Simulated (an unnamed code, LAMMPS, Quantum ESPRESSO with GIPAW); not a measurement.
# Si6B8CaO25: from melt to NMR spectrum

Which local units give which NMR lines? A small periodic model is made and every site computed. The system is a borosilicate glass of 40 atoms, Si6B8CaO25. Measured values for like units in real glasses exist for 11B in B[3]; they stand at the end.

### Step 1. Melt and quench

A glass has no crystal structure to start from, so one is made by melting and cooling.

6 SiO2, 4 B2O3 and 1 CaO are placed at random in a cube, melted at 2200 K and cooled at 10 K/ps under a pair potential with partial charges, then annealed from 600 K and put through a short minimisation. The parameters are a working set for making starting structures, not a validated force field for this composition.

Contents of glass.data:

```
glass

40 atoms
4 atom types

0 8.1683 xlo xhi
0 8.1683 ylo yhi
0 8.1683 zlo zhi

Masses

1 28.085 # Si
2 10.810 # B
3 40.078 # Ca
4 15.999 # O

Atoms # charge

1 1 1.8900 4.3971 3.6894 0.7472
2 1 1.8900 6.9232 0.4570 4.0717
3 1 1.8900 4.3642 5.5496 0.7306
4 1 1.8900 0.9188 3.9838 7.2514
5 1 1.8900 0.3233 4.0772 2.2246
6 1 1.8900 3.2521 5.7544 4.7712
7 2 1.4175 1.2625 7.9001 1.0444
8 2 1.4175 0.6191 1.3053 3.6716
9 2 1.4175 6.3004 2.7174 6.0679
10 2 1.4175 3.4385 0.3472 3.8944
11 2 1.4175 7.6641 6.1368 7.7814
12 2 1.4175 1.8142 5.9913 2.2526
13 2 1.4175 5.0029 6.1430 7.2645
14 2 1.4175 7.5523 4.9604 5.1063
15 3 0.9450 7.2580 5.0496 3.2704
16 4 -0.9450 6.5858 1.4519 1.9914
17 4 -0.9450 3.9632 1.8102 7.7646
18 4 -0.9450 1.4497 5.4178 0.5925
19 4 -0.9450 4.1896 2.4477 3.9717
20 4 -0.9450 7.1594 0.7522 6.8793
21 4 -0.9450 0.9081 2.0958 2.0938
22 4 -0.9450 3.1738 1.7114 2.3011
23 4 -0.9450 4.4331 8.1296 5.7348
24 4 -0.9450 3.1353 3.5530 5.6343
[... 13 lines left out ...]
38 4 -0.9450 6.4651 7.2066 0.3729
39 4 -0.9450 4.8891 6.4307 4.6249
40 4 -0.9450 0.5183 2.9184 5.5068
```

Contents of in.glass:

```
units metal
atom_style charge
boundary p p p
read_data glass.data
pair_style hybrid/overlay coul/dsf 0.25 8.0 buck 7.0 pedone 4.0
pair_coeff * * coul/dsf
pair_coeff 1 1 pedone 0.0 1.0 1.0 20.0 # short-range wall
pair_coeff 1 2 buck 337.7 0.29 0.0 # Si-B
pair_coeff 1 2 pedone 0.0 1.0 1.0 20.0 # short-range wall
pair_coeff 1 3 pedone 0.0 1.0 1.0 20.0 # short-range wall
pair_coeff 1 4 buck 50306.1 0.161 46.2978 # Si-O
pair_coeff 1 4 pedone 0.0 1.0 1.0 0.3 # short-range wall
pair_coeff 2 2 buck 484.4 0.35 0.0 # B-B
pair_coeff 2 2 pedone 0.0 1.0 1.0 20.0 # short-range wall
pair_coeff 2 3 pedone 0.0 1.0 1.0 20.0 # short-range wall
pair_coeff 2 4 buck 206941.81 0.124 35.0018 # B-O
pair_coeff 2 4 pedone 0.0 1.0 1.0 0.3 # short-range wall
pair_coeff 3 3 pedone 0.0 1.0 1.0 20.0 # short-range wall
pair_coeff 3 4 buck 155667.7 0.178 42.2597 # Ca-O
pair_coeff 3 4 pedone 0.0 1.0 1.0 0.3 # short-range wall
pair_coeff 4 4 buck 9022.79 0.265 85.0921 # O-O
pair_coeff 4 4 pedone 0.0 1.0 1.0 30.0 # short-range wall
neigh_modify every 1 delay 0 check yes one 4000
minimize 1e-6 1e-6 300 3000
reset_timestep 0
timestep 0.001
velocity all create 2200 6076 mom yes rot yes
thermo_style custom step temp pe press vol density
thermo 5000
fix 1 all nvt temp 2200 2200 0.1
run 20000
unfix 1
timestep 0.002
thermo 7916
dump 1 all custom 19000 quench.dump id type xs ys zs
dump_modify 1 sort id
fix 2 all nvt temp 2200 300 0.1
run 95000
unfix 2
undump 1
thermo 2500
fix 3 all nvt temp 600 300 0.1
run 15000
unfix 3

minimize 1e-10 1e-8 2000 20000
write_dump all custom final.dump id type xs ys zs modify sort id
```

Run with:

```bash
$ lmp -in in.glass -log none -nocite
```

Numbers of over 12 decimals in the logs are rounded to 6 here.

The log of the run:

```text
LAMMPS
  orthogonal box = (0 0 0) to (8.1683 8.1683 8.1683)
  40 atoms
   Step          Temp          E_pair         E_mol          TotEng         Press
         0   0             -109.65787      0             -109.65787      480155.3
       190   0             -456.83256      0             -456.83256     -38158.781
Minimization stats:
  Stopping criterion = linesearch alpha is zero
  Energy initial, next-to-last, final =
     -109.657871278567  -456.832557512315  -456.832557512315
   Step          Temp          PotEng         Press          Volume        Density
         0   2200          -456.83256     -16422.963      544.99816      2.1177061
      5000   2235.8385     -449.00158     -68841.389      544.99816      2.1177061
     10000   2257.2061     -450.5528      -61701.959      544.99816      2.1177061
     15000   2321.1185     -449.77422     -6791.9491      544.99816      2.1177061
     20000   1996.8517     -453.01244      20785.748      544.99816      2.1177061
   Step          Temp          PotEng         Press          Volume        Density
     20000   1996.8517     -453.01244      20785.748      544.99816      2.1177061
     23748   1384.9043     -454.52627      18893.73       544.99816      2.1177061
     31664   2138.3443     -453.19867     -44727.825      544.99816      2.1177061
     39580   1289.642      -454.90358     -32487.947      544.99816      2.1177061
     47496   1946.8533     -454.55324     -29376.495      544.99816      2.1177061
     55412   1429.943      -456.58548     -49923.108      544.99816      2.1177061
     63328   1070.2102     -459.2882      -10499.966      544.99816      2.1177061
     71244   1301.7619     -459.2887      -20152.927      544.99816      2.1177061
     79160   1111.5379     -462.19534     -64647.007      544.99816      2.1177061
     87076   917.34634     -462.62196     -50618.083      544.99816      2.1177061
     94992   733.07538     -462.35987     -27538.995      544.99816      2.1177061
    102908   524.75814     -463.77886     -48816.699      544.99816      2.1177061
    110824   465.99332     -464.23627     -75403.1        544.99816      2.1177061
    115000   311.43265     -464.39531     -42531.894      544.99816      2.1177061
   Step          Temp          PotEng         Press          Volume        Density
    115000   311.43265     -464.39531     -42531.894      544.99816      2.1177061
    117500   465.83872     -463.37846     -67156.59       544.99816      2.1177061
    120000   509.19328     -463.27275     -42805.15       544.99816      2.1177061
    122500   396.44705     -463.76039     -64618.834      544.99816      2.1177061
    125000   330.74256     -463.96481     -60024.992      544.99816      2.1177061
    127500   373.19042     -464.69311     -51802.285      544.99816      2.1177061
    130000   290.57568     -464.72292     -51804.27       544.99816      2.1177061
   Step          Temp          PotEng         Press          Volume        Density
    130000   290.57568     -464.72292     -51804.27       544.99816      2.1177061
    130030   290.57568     -466.24799     -41382.469      544.99816      2.1177061
Minimization stats:
  Stopping criterion = linesearch alpha is zero
  Energy initial, next-to-last, final =
     -464.722922159411  -466.247986595816  -466.247986595816
```

### Step 2. Relaxation by DFT

Shieldings move by ppm for hundredths of an ångström, so the atoms must first be relaxed by DFT. Cell and atoms are free.

This step: DFT, PBE, plane waves, PAW, scalar-relativistic, relaxation; PAW set soft_1 (unnamed code).

Contents of input.yaml:

```yaml
crystal:
  lattice:
    - [8.1683, 0.0, 0.0]
    - [0.0, 8.1683, 0.0]
    - [0.0, 0.0, 8.1683]
  atoms:
    - { symbol: Si, position: [0.316236, 0.147441, 0.120773] }
    - { symbol: Si, position: [0.772714, 0.757106, 0.550266] }
    - { symbol: Si, position: [0.679362, 0.987967, 0.105423] }
    - { symbol: Si, position: [0.154259, 0.357567, 0.817491] }
    - { symbol: Si, position: [0.597649, 0.608515, 0.110025] }
    - { symbol: Si, position: [0.433274, 0.932954, 0.629789] }
    - { symbol: B, position: [0.902588, 0.049822, 0.369729] }
    - { symbol: B, position: [0.173243, 0.139784, 0.519381] }
    - { symbol: B, position: [0.574312, 0.26142, 0.65688] }
    - { symbol: B, position: [0.462009, 0.364481, 0.349653] }
    - { symbol: B, position: [0.342112, 0.665714, 0.847753] }
    - { symbol: B, position: [0.127608, 0.83112, 0.110377] }
    - { symbol: B, position: [0.881829, 0.845207, 0.878369] }
    - { symbol: B, position: [0.791854, 0.416622, 0.87121] }
    - { symbol: Ca, position: [0.043226, 0.456445, 0.33162] }
    - { symbol: O, position: [0.036532, 0.147389, 0.414379] }
    - { symbol: O, position: [0.505706, 0.084793, 0.095265] }
    - { symbol: O, position: [0.149671, 0.696604, 0.210484] }
    - { symbol: O, position: [0.521259, 0.324969, 0.505737] }
    - { symbol: O, position: [0.578134, 0.814954, 0.553458] }
    - { symbol: O, position: [0.740662, 0.512414, 0.003936] }
    - { symbol: O, position: [0.33213, 0.272691, 0.282386] }
    - { symbol: O, position: [0.839189, 0.753205, 0.741851] }
    - { symbol: O, position: [0.242158, 0.536957, 0.797517] }
    - { symbol: O, position: [0.526167, 0.100994, 0.692984] }
    - { symbol: O, position: [0.655028, 0.794746, 0.161139] }
    - { symbol: O, position: [0.180219, 0.254328, 0.646283] }
    - { symbol: O, position: [0.242217, 0.256892, 0.968778] }
    - { symbol: O, position: [0.774813, 0.968369, 0.930524] }
    - { symbol: O, position: [0.867212, 0.914772, 0.466931] }
    - { symbol: O, position: [0.20311, 0.982496, 0.138461] }
    - { symbol: O, position: [0.674069, 0.350633, 0.764132] }
    - { symbol: O, position: [0.347129, 0.817771, 0.769987] }
    - { symbol: O, position: [0.531437, 0.486131, 0.253023] }
    - { symbol: O, position: [0.822081, 0.589821, 0.459866] }
    - { symbol: O, position: [0.44961, 0.63899, 0.977425] }
    - { symbol: O, position: [0.803844, 0.079437, 0.234304] }
    - { symbol: O, position: [0.020319, 0.81907, 0.975674] }
    - { symbol: O, position: [0.284575, 0.010237, 0.516756] }
    - { symbol: O, position: [0.957531, 0.378729, 0.85169] }
  symmetry: { detect: false }
kpoints:
  mp_grid: { grid: [2, 2, 2] }
scf:
  occupations: { method: fermi_dirac, width: 0.05 }
hamiltonian:
  xc: pbe
  pseudopotentials: { kind: paw, paw: { folder: soft_1 } }
output:
  forces: true
  stress: true
relax:
  f_tol: 0.04
  max_steps: 100
  escape_saddle: false
  cell: { stress_tol: 0.4, fix: [] }
```

Run with:

```bash
$ dft run input.yaml --threads 4 --pin off --max-ram 14336MiB --backend cpu --events-out ev --progress --plain --runs-dir out
```

The log of the run:

```text
Engine: dft, aarch64-unknown-linux-gnu
Pseudopotentials: kind: paw
Pseudopotential: Si, paw, valence charge 4, recommended cutoff 420 eV (normal), soft_1/Si.paw
Pseudopotential: B, paw, valence charge 3, recommended cutoff 420 eV (normal), soft_1/B.paw
Pseudopotential: Ca, paw, valence charge 10, recommended cutoff 420 eV (normal), soft_1/Ca.paw
Pseudopotential: O, paw, valence charge 6, recommended cutoff 420 eV (normal), soft_1/O.paw
Functional definition: PBE
  parameter kappa = 0.804
  parameter beta = 0.066725
  exchange = pbe_x(kappa = kappa, mu = beta*pi^2/3)
  correlation = pbe_c(beta = beta)
Crystal: 40 atoms, lattice volume = 544.998 Å³
Basis set: ecut = 420 eV, 10779 PW (Γ), exchange–correlation on 120×120×120 points (8 copies of the dense FFT grid, shifted against one another)
Bands: 144, of which v1, the nominal top of the filled ones, is band 104 counted from 1 (103 counted from 0)
Symmetry: 1 space group operations
k-points: 8
Non-local potential: Si, projectors of the file, l = 0: 2, l = 1: 2, l = 2: 1
Non-local potential: B, projectors of the file, l = 0: 2, l = 1: 2, l = 2: 1
Non-local potential: Ca, projectors of the file, l = 0: 3, l = 1: 2, l = 2: 2
Non-local potential: O, projectors of the file, l = 0: 2, l = 1: 2, l = 2: 1
PAW form: soft (Blöchl's): semilocal exchange-correlation on the pseudo side does not see the compensation charge
PAW one-centre angular grid: Si, 110 points (default); XC on 64 Gauss nodes
PAW one-centre angular grid: B, 110 points (default); XC on 64 Gauss nodes
PAW one-centre angular grid: Ca, 110 points (default); XC on 64 Gauss nodes
PAW one-centre angular grid: O, 110 points (default); XC on 64 Gauss nodes
Initial density: superposition of atomic densities (chi_scale 0.1, normalization cell, long waves kept (reshape's long-wave potential 0.43 eV rms))
Initial wavefunctions: pseudopotential atomic-orbital guess
Functional: x = pbe(κ = 0.804, μ = 0.219515), c = pbe(β = 0.066725)
SCF iter   1: F=—  HF=-21120.978755 eV  |F-HF|=—  |Δ(HF+E_count)|=         —  Δρ=1.11e-1  dr2=6.66e1  ethr=3.10e-3  ⟨swp⟩=8.8  Hψ=6450  notcnv=0  defer=153
preconditioner: auto → Resta (q_TF=auto, 2.324 Å⁻¹)  ε∞=3.0  [insulator: Δε(μ)=2.257 eV  Ē_g=15.813 eV  σ=0.050 eV  W_gap=1.00  n_scr=122 (ndim 8)  ℏωp=22.5 eV  f_vac=0.073  D(μ)=0.00/eV (n_scr^D=0)  ε∞_Penn≈3.0]
SCF iter   2: F=—  HF=-21103.053814 eV  |F-HF|=—  |Δ(HF+E_count)|=    1.79e1  Δρ=4.21e-2  dr2=7.41e0  ethr=3.10e-3  ⟨swp⟩=4.0  Hψ=2330  notcnv=0  defer=252
SCF iter   3: F=—  HF=-21101.686131 eV  |F-HF|=—  |Δ(HF+E_count)|=    1.37e0  Δρ=1.95e-2  dr2=2.14e0  ethr=3.10e-3  ⟨swp⟩=3.4  Hψ=2419  notcnv=0  defer=257
SCF iter   4: F=—  HF=-21101.445051 eV  |F-HF|=—  |Δ(HF+E_count)|=   2.41e-1  Δρ=1.19e-2  dr2=6.29e-1  ethr=1.03e-3  ⟨swp⟩=3.6  Hψ=2497  notcnv=0  defer=266
SCF iter   5: F=—  HF=-21101.338609 eV  |F-HF|=—  |Δ(HF+E_count)|=   1.06e-1  Δρ=2.33e-3  dr2=4.23e-2  ethr=3.02e-4  ⟨swp⟩=3.1  Hψ=2022  notcnv=0  defer=265
SCF iter   6: F=—  HF=-21101.352530 eV  |F-HF|=—  |Δ(HF+E_count)|=   1.39e-2  Δρ=1.02e-3  dr2=6.26e-3  ethr=2.03e-5  ⟨swp⟩=3.1  Hψ=1566  notcnv=0  defer=265
SCF iter   7: F=—  HF=-21101.357710 eV  |F-HF|=—  |Δ(HF+E_count)|=   5.18e-3  Δρ=8.08e-4  dr2=2.91e-3  ethr=3.01e-6  ⟨swp⟩=2.4  Hψ=1997  notcnv=0  defer=270
SCF iter   8: F=—  HF=-21101.357475 eV  |F-HF|=—  |Δ(HF+E_count)|=   2.35e-4  Δρ=1.51e-4  dr2=1.20e-4  ethr=1.40e-6  ⟨swp⟩=2.0  Hψ=1498  notcnv=0  defer=270
SCF iter   9: F=—  HF=-21101.357610 eV  |F-HF|=—  |Δ(HF+E_count)|=   1.35e-4  Δρ=7.96e-5  dr2=2.81e-5  ethr=5.78e-8  ⟨swp⟩=2.9  Hψ=1546  notcnv=0  defer=270
SCF iter  10: F=—  HF=-21101.357393 eV  |F-HF|=—  |Δ(HF+E_count)|=   2.17e-4  Δρ=2.99e-5  dr2=4.38e-6  ethr=1.35e-8  ⟨swp⟩=2.0  Hψ=1628  notcnv=0  defer=270
[...]
Internal energy: -21104.737679 eV  (E = F + TS)
E sigma→0 (E₀):  -21104.737679 eV
Fermi energy:    5.244229 eV
--- Per-component energies (eV) ---
  E_band       = -1198.766145
  E_kinetic    = 5179.712593
  E_local      = -14008.519243  (includes V_loc(G=0)·N_el)
  E_nonlocal   = 1601.797812
  E_hartree    = 5139.798899
  E_xc         = -2514.294279
  E_vxc        = -3031.139072  (∫ρ·V_xc dr)
  E_paw        = -8655.017461  (= ΣΔE_a)
  E_vpaw       = -1220.235754  (= ΣTr[D̂ρ^β])
  E_aug_tail   = 0.020416  (compensation charges beyond the density's cutoff)
  E_ewald      = -7848.236416
  E_smearing   = -0.000000  (= −TS)
  E_closure    = -0.000000  (closes the sum)
  Σ components = -21104.737679   (vs F -21104.737679, Δ=0.00e0)
--- Forces (eV/Å), atoms counted from 1 ---
  atom   1  Si    -0.00208074     0.00062907     0.00544049
  atom   2  Si     0.01585827    -0.00593102    -0.01650979
  atom   3  Si    -0.00852578    -0.00457002    -0.00266511
  atom   4  Si     0.00298608     0.00346012    -0.01522908
  atom   5  Si    -0.00832899     0.01492331     0.00044378
  atom   6  Si     0.00128735    -0.00696502    -0.01890159
  atom   7  B      0.01949277    -0.00684601     0.02022591
  atom   8  B     -0.00165276     0.00354206    -0.00785451
  atom   9  B     -0.01500239     0.00270960     0.00436592
  atom  10  B     -0.00618732    -0.00092682     0.00793571
  atom  11  B      0.00592898     0.00145279    -0.01946535
  atom  12  B     -0.00566266     0.00068211    -0.00468699
  atom  13  B     -0.00771449     0.00982830    -0.01104997
  atom  14  B     -0.00367429    -0.01315231    -0.00898442
[...]
atom  36  O     -0.00425893    -0.00407590     0.01667262
  atom  37  O     -0.00870234     0.01513342    -0.00868044
  atom  38  O      0.00804868    -0.00044806    -0.00034442
  atom  39  O      0.00653729     0.00131756     0.00196836
  atom  40  O      0.00701760     0.00726311     0.01613524
  max |Σ_I F_I| component: 3.33e-5 eV/Å
--- Stress (GPa, compression-positive) ---
        0.032303       0.006352      -0.025253
        0.006364      -0.023014       0.005993
       -0.025249       0.005996       0.072947
  P = ⅓ Tr σ = 0.0274 GPa (0.274 kbar)
--- Relaxed structure (23 steps of the walk, 23 accepted, 2 SCFs on fresh bases) ---
  F+E_penalty+E_count = -21104.73767894 eV   max|allowed force component| = 2.241e-2 eV/Å   (the final SCF, on the basis selected at the relaxed cell)
  cell:  # Å, volume = 499.6465 Å³
    - [7.920299, 0.144694, -0.454990]
    - [0.144694, 7.323045, 0.064554]
    - [-0.454990, 0.064554, 8.644462]
  atoms:
    - { symbol: Si, position: [0.328003, 0.148829, 0.113613] }
    - { symbol: Si, position: [0.788100, 0.760371, 0.566442] }
    - { symbol: Si, position: [0.691120, 0.987372, 0.105023] }
    - { symbol: Si, position: [0.128184, 0.353637, 0.813943] }
    - { symbol: Si, position: [0.592397, 0.583002, 0.095903] }
    - { symbol: Si, position: [0.449102, 0.917300, 0.628561] }
    - { symbol: B, position: [0.902404, 0.059778, 0.384538] }
    - { symbol: B, position: [0.160472, 0.121820, 0.541569] }
    - { symbol: B, position: [0.567435, 0.280817, 0.645349] }
    - { symbol: B, position: [0.489399, 0.360172, 0.341028] }
    - { symbol: B, position: [0.341480, 0.646493, 0.843163] }
    - { symbol: B, position: [0.126770, 0.831796, 0.109447] }
    - { symbol: B, position: [0.902939, 0.863065, 0.885033] }
    - { symbol: B, position: [0.769041, 0.421374, 0.862057] }
    - { symbol: Ca, position: [-0.041585, 0.478850, 0.295499] }
    - { symbol: O, position: [0.038089, 0.175347, 0.415781] }
    - { symbol: O, position: [0.517897, 0.111147, 0.061718] }
    - { symbol: O, position: [0.075327, 0.708365, 0.203954] }
    - { symbol: O, position: [0.529198, 0.352425, 0.498097] }
    - { symbol: O, position: [0.578200, 0.797607, 0.533766] }
    - { symbol: O, position: [0.751372, 0.492938, 0.00901262] }
    - { symbol: O, position: [0.349312, 0.275493, 0.271479] }
    - { symbol: O, position: [0.840188, 0.775027, 0.755007] }
    - { symbol: O, position: [0.216473, 0.543827, 0.769964] }
    - { symbol: O, position: [0.542754, 0.104250, 0.687026] }
    - { symbol: O, position: [0.651726, 0.780783, 0.160346] }
    - { symbol: O, position: [0.167318, 0.214421, 0.676489] }
    - { symbol: O, position: [0.209367, 0.265661, 0.980059] }
    - { symbol: O, position: [0.793614, 0.981057, 0.954812] }
[...]
- { symbol: O, position: [0.411664, 0.590981, 0.991179] }
    - { symbol: O, position: [0.804577, 0.092041, 0.245062] }
    - { symbol: O, position: [0.067478, 0.839838, 0.947753] }
    - { symbol: O, position: [0.272434, -0.018857, 0.520358] }
    - { symbol: O, position: [0.926122, 0.374724, 0.823208] }
[key lines of the parts left out:]
SCF converged after 4 iterations
Free energy (F): -21104.737679 eV
```

Wall time 3.9 min (4 threads of Arm Neoverse V2, shared host); peak memory 2 GiB.

(Continued in part 2 of 4.)

[Banner, clock, file and message-heading lines were taken out of the pw.x and gipaw.x logs.]

[Logs are printed without paths, hosts, clocks, repeated set-up lines and the standing remarks that a program may print on its own settings, such as how far it seeks lower states.]

[Hosts, paths, dates, database ids (printed as entryN), source tags and the programs' standing remarks are cut or masked in the printed files.]

[Where a shifted k mesh is named, it is that of the shielding runs; field gradients and relaxations by the unnamed code can have run on the unshifted mesh.]

[This study's Quantum ESPRESSO runs used a patched development version (8.0dev).]
